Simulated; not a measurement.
**Binding across the interface in twisted Ti2CO2 MXene bilayer, 27.80° (390 atoms)**

How much energy holds the two parts of twisted Ti2CO2 MXene bilayer, 27.80° (390 atoms) together, and how does it fall off with distance?

Program: an electronic-structure code. Level of theory: Kohn-Sham DFT, PBE+D4, PAW (set soft_1), plane waves. Results are calculated unless marked as measured.

## (1) The structure

The cell holds 390 atoms: 78 C, 156 Ti and 156 O. Its edges and angles: a = 18.922 Å, b = 18.922 Å, c = 23.630 Å, α = 90.0°, β = 90.0°, γ = 120.0°. It derives from Ti2CO2 (Ti2CO2 MXene). Ti2CO2 MXene (a = 3.03 Å) under Ti2CO2 MXene (a = 3.03 Å), bilayer, commensurate cell of 39 unit cells a layer, twist 27.80 deg; facing planes 2.75 Å apart; 12 Å of vacuum; layers as built, displaced by a Gaussian of 0.01 Å. Regions: layer 1, 195 atoms (39 C, 78 Ti and 78 O); layer 2, 195 atoms (39 C, 78 Ti and 78 O). Vacuum lies along c.

Limits known from the start: The main run has no spin polarisation, so moments on Ti can't form in it, and no Hubbard term.

## (2) Single point at the start

The forces at the start show how far the geometry lies from a minimum of this functional.

The input, input.yaml:

```yaml
crystal:
  lattice:
    - [18.9223, 0.0, 0.0]
    - [-9.46115, 16.38719, 0.0]
    - [0.0, 0.0, 23.63]
  atoms:
    - { symbol: C, position: [0.02457, 0.58827, 0.34814] }
    - { symbol: Ti, position: [0.1021, 0.69172, 0.40296] }
    - { symbol: Ti, position: [0.1288, 0.61705, 0.29185] }
    - { symbol: O, position: [0.12915, 0.61567, 0.44232] }
    - { symbol: O, position: [0.103, 0.69259, 0.25472] }
    - { symbol: C, position: [0.07649, 0.76918, 0.3474] }
    - { symbol: Ti, position: [0.15413, 0.87284, 0.40333] }
    - { symbol: Ti, position: [0.18026, 0.79525, 0.29206] }
    - { symbol: O, position: [0.18007, 0.79545, 0.44124] }
    - { symbol: O, position: [0.15333, 0.87109, 0.25418] }
    - { symbol: C, position: [0.1278, 0.94796, 0.34771] }
    - { symbol: Ti, position: [0.20515, 0.05179, 0.40342] }
    - { symbol: Ti, position: [0.23044, 0.97458, 0.29239] }
    - { symbol: O, position: [0.2303, 0.9743, 0.44183] }
    - { symbol: O, position: [0.20545, 0.05103, 0.25367] }
    - { symbol: C, position: [0.00043, 0.00043, 0.34694] }
    - { symbol: Ti, position: [0.07664, 0.10199, 0.40343] }
    - { symbol: Ti, position: [0.10216, 0.02585, 0.29221] }
    - { symbol: O, position: [0.10277, 0.02582, 0.44217] }
    - { symbol: O, position: [0.0772, 0.10264, 0.25372] }
    - { symbol: C, position: [0.05159, 0.18031, 0.34805] }
    - { symbol: Ti, position: [0.12884, 0.28129, 0.40347] }
    - { symbol: Ti, position: [0.15353, 0.20502, 0.2926] }
    - { symbol: O, position: [0.15445, 0.20501, 0.44137] }
    - { symbol: O, position: [0.12775, 0.28204, 0.25396] }
    - { symbol: C, position: [0.10206, 0.3592, 0.34837] }
    - { symbol: Ti, position: [0.17985, 0.46257, 0.40393] }
    - { symbol: Ti, position: [0.20475, 0.38557, 0.29244] }
    - { symbol: O, position: [0.20539, 0.3839, 0.44192] }
    - { symbol: O, position: [0.18025, 0.46187, 0.2539] }
    - { symbol: C, position: [0.15527, 0.53839, 0.34842] }
    - { symbol: Ti, position: [0.23032, 0.64038, 0.40334] }
    [... 352 atom lines left out ...]
    - { symbol: O, position: [0.00065, 0.33377, 0.55801] }
    - { symbol: C, position: [0.94843, 0.12712, 0.65214] }
    - { symbol: Ti, position: [0.051, 0.20486, 0.70806] }
    - { symbol: Ti, position: [0.02623, 0.10268, 0.59673] }
    - { symbol: O, position: [0.02523, 0.10147, 0.74618] }
    - { symbol: O, position: [0.05117, 0.20413, 0.55834] }
kpoints:
  mp_grid: { grid: [3, 3, 1] }
hamiltonian:
  xc: pbe
  dispersion: d4
  pseudopotentials: { kind: paw, paw: { folder: soft_1 } }
scf:
  occupations: { method: fermi_dirac, width: 0.05 }
output:
  forces: true
```

On the command line:

```
$ dft run input.yaml --threads 32 --pin off --max-ram 143360MiB --backend cuda --events-out ev --progress --plain --runs-dir out
```

Numbers of over 12 decimals in the logs are rounded to 6 here.

Output:

```text
[...]
Pseudopotentials: kind: paw
Pseudopotential: C, paw, valence charge 4, recommended cutoff 420 eV (normal), soft_1/C.paw
Pseudopotential: Ti, paw, valence charge 12, recommended cutoff 420 eV (normal), soft_1/Ti.paw
Pseudopotential: O, paw, valence charge 6, recommended cutoff 420 eV (normal), soft_1/O.paw
[...]
GPU FFT provider: cuFFT
GPU libraries: cuBLAS 13.8.1, cuFFT 12.4.0, cuSOLVER 12.3.2
GPU matrix products: emulated (plane waves: as basis.precision tells), large ones in fixed point in workspaces of 1.00 GiB
Crystal: 390 atoms, lattice volume = 7327.269 Å³
Basis set: ecut = 420 eV, 143299 PW (Γ), exchange–correlation on 256×256×320 points (8 copies of the dense FFT grid, shifted against one another)
Bands: 1950, of which v1, the nominal top of the filled ones, is band 1560 counted from 1 (1559 counted from 0)
Symmetry: 1 space group operations
Space group: P1 (ITA 1), of the structure as read, at distance tolerance 1.9e-4 Å
k-points: 5 of 9 (time reversal used)
[...]
Initial density: superposition of atomic densities (neutral atoms: chi_scale 0, normalization atom)
Initial wavefunctions: pseudopotential atomic-orbital guess
GPU buffer pool allocated for 2621440 grid points (all kernels)
GPU transforms: local potential and band sums: pruned to the plane-wave sphere, on 125×125×160
GPU projectors: on the FFT box's points about the atoms, with room for 2995512 of them (8 bands a pass); a geometry past the room, sums that fail their trial, or a want of GPU memory keeps the tables, and a block in half precision can take them where they are the faster
[...]
SCF iter   1: F=—  HF=-499085.994303 eV  |F-HF|=—  |Δ(HF+E_count)|=         —  Δρ=1.67e-1  dr2=2.43e3  ethr=3.10e-3  ⟨swp⟩=7.6  Hψ=40486  notcnv=0  defer=1035
preconditioner: auto → Resta (q_TF=auto, 2.366 Å⁻¹)  ε∞=3.8  [insulator: Δε(μ)=2.790 eV  Ē_g=11.175 eV  σ=0.050 eV  W_gap=1.00  n_scr=1630 (ndim 8)  ℏωp=18.8 eV  f_vac=0.394  D(μ)=0.00/eV (n_scr^D=0)  ε∞_Penn≈3.8  vacuum switching on, ρ_ref=9.1e-3 e/Å³]
SCF iter   2: F=—  HF=-498652.849408 eV  |F-HF|=—  |Δ(HF+E_count)|=    4.33e2  Δρ=1.14e-1  dr2=9.77e2  ethr=3.10e-3  ⟨swp⟩=9.6  Hψ=31258  notcnv=0  defer=1635
preconditioner: auto → LDOS  [insulator: Δε(μ)=0.208 eV  Ē_g=7.783 eV  σ=0.050 eV  W_gap=0.71  n_scr=1630 (ndim 8)  ℏωp=18.8 eV  f_vac=0.396  D(μ)=15.17/eV (n_scr^D=22)  ε∞_Penn≈6.8  β→1.0]
SCF iter   3: F=—  HF=-498593.236428 eV  |F-HF|=—  |Δ(HF+E_count)|=    5.96e1  Δρ=4.68e-2  dr2=3.77e2  ethr=3.10e-3  ⟨swp⟩=4.4  Hψ=25036  notcnv=0  defer=746
SCF iter   4: F=—  HF=-498531.877784 eV  |F-HF|=—  |Δ(HF+E_count)|=    6.14e1  Δρ=2.03e-2  dr2=3.86e1  ethr=3.10e-3  ⟨swp⟩=3.0  Hψ=15743  notcnv=0  defer=469
automatic band count: iteration 4 solves 1808 bands in place of 1950: the levels show a gap, and the empty bands left out lie too high to hold charge; the band table lists the bands solved (type scf.n_extra_bands for more)
SCF iter   5: F=—  HF=-498525.955981 eV  |F-HF|=—  |Δ(HF+E_count)|=    5.92e0  Δρ=7.01e-3  dr2=4.15e0  ethr=1.24e-3  ⟨swp⟩=2.8  Hψ=15385  notcnv=0  defer=472
SCF iter   6: F=—  HF=-498525.831292 eV  |F-HF|=—  |Δ(HF+E_count)|=   1.25e-1  Δρ=4.61e-3  dr2=1.98e0  ethr=1.33e-4  ⟨swp⟩=5.6  Hψ=16910  notcnv=0  defer=145
[...]
SCF iter  16: F=—  HF=-498525.493475 eV  |F-HF|=—  |Δ(HF+E_count)|=   1.31e-8  Δρ=8.30e-7  dr2=2.32e-7  ethr=1.54e-11  ⟨swp⟩=2.0  Hψ=12624  notcnv=0  defer=117
SCF iter  17: F=-498525.493475 eV  HF=-498525.493475 eV  |F-HF|=6.84e-8  |Δ(HF+E_count)|=   2.02e-8  Δρ=4.68e-7  dr2=7.12e-8  ethr=3.21e-12  ⟨swp⟩=15.2  Hψ=34917  notcnv=0
SCF 1 converged in 17 iterations: F = -498525.493475 eV  dr2 = 7.12e-8
[...]
SCF converged after 17 iterations
Free energy (F): -498525.493475 eV
Harris-Foulkes:  -498525.493475 eV  (|F-HF|=6.84e-8)
Internal energy: -498525.450242 eV  (E = F + TS)
E sigma→0 (E₀):  -498525.471858 eV
Entropy (-TS):   -0.043232 eV (-0.111 meV/atom)
Fermi energy:    4.282206 eV
--- Per-component energies (eV) ---
[...]
Σ components = -498525.493475   (vs F -498525.493475, Δ=0.00e0)
--- Forces (eV/Å), atoms counted from 1 ---
[... 390 lines of forces left out ...]
  max |Σ_I F_I| component: 1.07e-4 eV/Å
```

Wall time 60 s (1 × NVIDIA GB200 with 32 threads of Arm Neoverse V2, shared host); peak memory 3.2 GiB; 2.3 min of CPU time.

The program notes that it cut back its plan to fit the GPU's memory.

The r.m.s. force at the start is 0.18 eV/Å.

## (3) Relaxation

With the cell held, the atoms are moved downhill towards a nearby minimum.

The input, input.yaml:

```yaml
crystal:
  lattice:
    - [18.9223, 0.0, 0.0]
    - [-9.46115, 16.38719, 0.0]
    - [0.0, 0.0, 23.63]
  atoms:
    [... the 390 atom lines of step 2 ...]
kpoints:
  mp_grid: { grid: [3, 3, 1] }
hamiltonian:
  xc: pbe
  dispersion: d4
  pseudopotentials: { kind: paw, paw: { folder: soft_1 } }
scf:
  occupations: { method: fermi_dirac, width: 0.05 }
output:
  forces: true
relax:
  f_tol: 0.05
  max_steps: 120
```

Output:

```text
[...]
Crystal: 390 atoms, lattice volume = 7327.269 Å³
Basis set: ecut = 420 eV, 143299 PW (Γ), exchange–correlation on 256×256×320 points (8 copies of the dense FFT grid, shifted against one another)
Bands: 1950, of which v1, the nominal top of the filled ones, is band 1560 counted from 1 (1559 counted from 0)
Symmetry: 1 space group operations
[...]
k-points: 5 of 9 (time reversal used)
[...]
SCF iter   1: F=—  HF=-499085.994297 eV  |F-HF|=—  |Δ(HF+E_count)|=         —  Δρ=1.67e-1  dr2=2.43e3  ethr=3.10e-3  ⟨swp⟩=7.6  Hψ=40486  notcnv=0  defer=1035
[...]
SCF iter   3: F=—  HF=-498593.235967 eV  |F-HF|=—  |Δ(HF+E_count)|=    5.96e1  Δρ=4.68e-2  dr2=3.77e2  ethr=3.10e-3  ⟨swp⟩=4.4  Hψ=25036  notcnv=0  defer=746
[...]
SCF iter  13: F=-498525.493473 eV  HF=-498525.493475 eV  |F-HF|=1.37e-6  |Δ(HF+E_count)|=   1.17e-5  Δρ=6.99e-6  dr2=2.59e-6  ethr=2.00e-9  ⟨swp⟩=2.0  Hψ=26842  notcnv=0
SCF 1 converged in 13 iterations: F = -498525.493473 eV  dr2 = 2.59e-6
[...]
relax step   1: F+E_penalty+E_count = -498525.49347334 eV  Δ(F+E_penalty+E_count) = +0.000e0 eV  max|allowed force component| = 6.571e-1 eV/Å  Δτ_max = 0.0000 Å  (13 SCF iters, dr2 threshold 6.25e-5 eV, accepted)
[...]
relax step   2: F+E_penalty+E_count = -498526.35223519 eV  Δ(F+E_penalty+E_count) = -8.588e-1 eV  max|allowed force component| = 3.007e-1 eV/Å  Δτ_max = 0.1033 Å  (10 SCF iters, dr2 threshold 2.70e-5 eV, accepted)
[...]
relax step   3: F+E_penalty+E_count = -498526.67520398 eV  Δ(F+E_penalty+E_count) = -3.230e-1 eV  max|allowed force component| = 4.269e-2 eV/Å  Δτ_max = 0.0453 Å  (10 SCF iters, dr2 threshold 5.65e-6 eV, accepted)
[...]
relax step   4: F+E_penalty+E_count = -498526.67520459 eV  Δ(F+E_penalty+E_count) = -6.085e-7 eV  max|allowed force component| = 4.272e-2 eV/Å  Δτ_max = 0.0000 Å  (5 SCF iters, accepted)
NSCF: frozen V_eff on 5 k-points
the band table was solved once a step of the walk had ended and its energy, with any forces and stress, was formed, with the checks that follow a solve (40848 applications of the Hamiltonian). They found nothing against the state; the energy, forces and stress were not computed again (output.eigenvalues in the input reference)
SCF converged after 5 iterations
Free energy (F): -498526.675205 eV
[...]
Internal energy: -498526.645036 eV  (E = F + TS)
E sigma→0 (E₀):  -498526.660120 eV
Entropy (-TS):   -0.030169 eV (-0.077 meV/atom)
Fermi energy:    4.325010 eV
[...]
Σ components = -498526.675205   (vs F -498526.675205, Δ=0.00e0)
--- Forces (eV/Å), atoms counted from 1 ---
[... 390 lines of forces left out ...]
  max |Σ_I F_I| component: 1.15e-5 eV/Å
--- Band table (eV; the first three rows and the last of 5) ---
--- Relaxed structure (4 steps of the walk, 4 accepted, 0 SCFs on fresh bases) ---
  F+E_penalty+E_count = -498526.67520459 eV   max|allowed force component| = 4.272e-2 eV/Å
  atoms:
[... 390 atom lines left out ...]
```

Wall time 2.9 min (1 × NVIDIA GB200 with 32 threads); peak memory 7.1 GiB.

The program notes that it cut back its work space to fit the memory limit.

The relaxation converged after 4 steps, 1.18 eV below its start, with a largest force component of 0.043 eV/Å.

## (4) Single point at the relaxed geometry

The electronic structure is read at the final geometry, in a run of its own.

The input, input.yaml:

```yaml
crystal:
  lattice:
    - [18.9223, 0.0, 0.0]
    - [-9.46115, 16.38719, 0.0]
    - [0.0, 0.0, 23.63]
  atoms:
    - { symbol: C, position: [0.02572, 0.58986, 0.34693] }
    - { symbol: Ti, position: [0.10269, 0.69237, 0.40192] }
    - { symbol: Ti, position: [0.12833, 0.61558, 0.29197] }
    - { symbol: O, position: [0.12831, 0.61542, 0.43998] }
    - { symbol: O, position: [0.10259, 0.69233, 0.25386] }
    - { symbol: C, position: [0.07699, 0.76931, 0.34693] }
    [... 378 atom lines left out ...]
    - { symbol: O, position: [3.0e-05, 0.33344, 0.56] }
    - { symbol: C, position: [0.94872, 0.12826, 0.65309] }
    - { symbol: Ti, position: [0.0514, 0.2054, 0.70806] }
    - { symbol: Ti, position: [0.02576, 0.10268, 0.59802] }
    - { symbol: O, position: [0.02562, 0.10261, 0.74622] }
    - { symbol: O, position: [0.05139, 0.2051, 0.56011] }
kpoints:
  mp_grid: { grid: [3, 3, 1] }
hamiltonian:
  xc: pbe
  dispersion: d4
  pseudopotentials: { kind: paw, paw: { folder: soft_1 } }
scf:
  occupations: { method: fermi_dirac, width: 0.05 }
output:
  forces: true
  populations: true
  dos:
    method: { smearing: { sigma: 0.08 } }
    de: 0.1
    projected: { site_lists: { C: [C], O: [O], Ti: [Ti] } }
  eigenvalues: true
  write_density: true
  write_potential: true
  volumetric_format: npy
```

Output:

```text
[...]
GPU FFT provider: cuFFT
GPU libraries: cuBLAS 13.8.1, cuFFT 12.4.0, cuSOLVER 12.3.2
[...]
Crystal: 390 atoms, lattice volume = 7327.269 Å³
Basis set: ecut = 420 eV, 143299 PW (Γ), exchange–correlation on 256×256×320 points (8 copies of the dense FFT grid, shifted against one another)
Bands: 1950, of which v1, the nominal top of the filled ones, is band 1560 counted from 1 (1559 counted from 0)
Symmetry: 1 space group operations
[...]
k-points: 5 of 9 (time reversal used)
[...]
GPU buffer pool allocated for 2621440 grid points (all kernels)
[...]
SCF iter   1: F=—  HF=-499091.800373 eV  |F-HF|=—  |Δ(HF+E_count)|=         —  Δρ=1.67e-1  dr2=2.43e3  ethr=3.10e-3  ⟨swp⟩=7.0  Hψ=37719  notcnv=0  defer=926
[...]
SCF iter  14: F=-498526.675127 eV  HF=-498526.675127 eV  |F-HF|=7.28e-9  |Δ(HF+E_count)|=   3.98e-8  Δρ=6.14e-7  dr2=3.00e-8  ethr=3.21e-12  ⟨swp⟩=21.4  Hψ=82244  notcnv=0
SCF 1 converged in 14 iterations: F = -498526.675127 eV  dr2 = 3.00e-8
[...]
WARN: The output density's exchange-correlation potential varies sharply where the density is thin. Do not read a vacuum level from v_tot or v_xc, or from such a field of the output density. On a cell that repeats whose density bears no net charge and no dipole along the vacuum's axis use v_es (v_loc + v_h of the components); [...]
SCF converged after 14 iterations
Free energy (F): -498526.675127 eV
[...]
Internal energy: -498526.644955 eV  (E = F + TS)
E sigma→0 (E₀):  -498526.660041 eV
Entropy (-TS):   -0.030172 eV (-0.077 meV/atom)
Fermi energy:    4.325047 eV
[...]
--- Forces (eV/Å), atoms counted from 1 ---
[... 390 lines of forces left out ...]
  max |Σ_I F_I| component: 3.87e-5 eV/Å
--- Band table (eV; the first three rows and the last of 5) ---
--- Löwdin populations: 390 sites ---
  site symbol       q [e]
[... 390 lines, one an atom, left out ...]
  spilling = 0.003360 (of n_electrons = 3120.000000)
```

Wall time 82 s (1 × NVIDIA GB200 with 32 threads); peak memory 13 GiB.

The program notes that the exchange-correlation potential is rough where the density is thin.

The run gave:

* free energy: -498526.6751 eV
* free energy per atom: -1278.2735 eV/atom
* SCF cycles: 14
* r.m.s. force component: 0.01335 eV/Å
* longest force: 0.05259 eV/Å
* Fermi energy: 4.325 eV
* spacing of highest filled and lowest empty level: 0.3707 eV
* levels partly filled by over 2 per cent: 4
* potential in mid-vacuum, over the Fermi level: 5.635 eV
* potential 4.5 Å over the upper face: 5.636 eV
* potential 4.5 Å under the lower face: 5.635 eV
* spilling of the projection: 0.00336

Löwdin charges by element (they lack the spilled electrons, 0.027 e an atom on average):

```csv
element,coordination,atoms,mean charge (e),spread,least,most
C,all,78,-0.933,4.0e-4,-0.934,-0.932
O,all,156,-0.629,0.0015,-0.630,-0.625
Ti,all,156,1.16,0.0033,1.16,1.17
```

By region:

```
 region  atoms  mean length of the force (eV/Å)
layer 1    195                            0.024
layer 2    195                            0.019
```

Density of states as counts of states in windows of 0.5 eV (from the Fermi level), total and some projections:

| from (eV) | to (eV) | total | Ti d | O p | C p |
| --- | --- | --- | --- | --- | --- |
| -10 | -9.5 | 35.4 | 8.3 | 0.3 | 0.1 |
| -9.5 | -7 | 0.0 | 0.0 | 0.0 | 0.0 |
| -7 | -6.5 | 4.9 | 1.3 | 2.2 | 0.9 |
| -6.5 | -6 | 55.1 | 13.6 | 28.1 | 8.4 |
| -6 | -5.5 | 202.3 | 47.8 | 127.6 | 14.5 |
| -5.5 | -5 | 164.1 | 42.5 | 98.9 | 16.3 |
| -5 | -4.5 | 321.4 | 75.3 | 206.9 | 29.5 |
| -4.5 | -4 | 180.5 | 24.7 | 138.1 | 6.6 |
| -4 | -3.5 | 29.3 | 8.2 | 13.7 | 6.0 |
| -3.5 | -3 | 88.6 | 27.5 | 31.0 | 27.2 |
| -3 | -2.5 | 87.9 | 25.4 | 25.5 | 33.5 |
| -2.5 | -2 | 110.4 | 28.6 | 29.4 | 48.6 |
| -2 | -1.5 | 93.1 | 28.5 | 20.6 | 41.4 |
| -1.5 | -1 | 50.6 | 11.3 | 16.2 | 21.0 |
| -1 | -0.5 | 12.5 | 3.6 | 3.2 | 5.3 |
| -0.5 | 0 | 3.7 | 1.1 | 0.9 | 1.7 |
| 0 | 0.5 | 53.7 | 39.5 | 11.5 | 1.3 |
| 0.5 | 1 | 107.2 | 87.7 | 12.9 | 4.6 |
| 1 | 1.5 | 141.0 | 126.9 | 7.4 | 4.7 |
| 1.5 | 2 | 212.8 | 187.2 | 14.0 | 7.1 |

The curve was stored every 0.100 eV, coarse against its broadening of 0.08 eV, so these counts are rough.

Between -26 and -10 eV lie 433 more states.

The stored curve holds about 1872 of the 3120 electrons; the rest, give or take the few that broadening carries across the Fermi level, lie in deeper levels below its range.

Not all projections were asked for or kept, so they needn't add up to the total.

The levels nearest the highest filled one (over half full), pooled over k-points and spins:

```
level less the highest filled one (eV)  occupation
                                -0.257        2.00
                                -0.257        2.00
                               -0.0012        1.88
                                -0.001        1.88
                               -5.0e-4        1.87
                                     0        1.87
                                 0.371       0.018
                                 0.371       0.017
                                 0.372       0.017
                                 0.372       0.017
                                 0.372       0.017
                                 0.373       0.017
```

Planar average of the electrostatic potential energy along the normal, with the Fermi level as zero, after a running mean with a triangular window 4 Å wide at its base:

| height (Å) | potential energy (eV) |
| --- | --- |
| 0.0 | 5.64 |
| 0.7 | 5.64 |
| 1.3 | 5.64 |
| 2.1 | 5.63 |
| 2.7 | 5.63 |
| 3.4 | 5.57 |
| 4.0 | 5.06 |
| 4.7 | 2.67 |
| 5.3 | -0.92 |
| 6.1 | -6.19 |
| 6.6 | -9.04 |
| 7.4 | -9.85 |
| 8.1 | -9.53 |
| 8.7 | -9.69 |
| 9.5 | -9.71 |
| 10.0 | -7.90 |
| 10.8 | -3.27 |
| 11.4 | 0.13 |
| 12.1 | 0.62 |
| 12.7 | -2.25 |
| 13.4 | -7.12 |
| 14.0 | -9.45 |
| 14.8 | -9.78 |
| 15.4 | -9.53 |
| 16.1 | -9.78 |
| 16.8 | -9.44 |
| 17.4 | -7.09 |
| 18.2 | -2.01 |
| 18.8 | 1.90 |
| 19.5 | 4.76 |
| 20.1 | 5.51 |
| 20.8 | 5.63 |
| 21.4 | 5.63 |
| 22.2 | 5.63 |
| 22.7 | 5.64 |
| 23.5 | 5.64 |

The highest filled and lowest empty levels lie 0.371 eV apart (on the run's k-points), but 4 levels are partly filled, by over 2 %, under the smearing. Mean Löwdin charges: C -0.93, O -0.63, Ti +1.16 e (they miss 0.34 % of the electrons, so they add up to more than the cell's charge). Just under the Fermi level the largest share is C p (50 % of the projected weight), just over it Ti d (72 % of the projected weight). The potential stands 5.77 eV above the highest filled level over the upper face and 5.77 eV under the lower one, a reading of the ionisation potential at this level.

(Part 1 of 2 ends here.)

[Logs are printed without paths, hosts, clocks, repeated set-up lines and the standing remarks that a program may print on its own settings, such as how far it seeks lower states.]

[Hosts, paths, dates, database ids (printed as entryN), source tags and the programs' standing remarks are cut or masked in the printed files.]
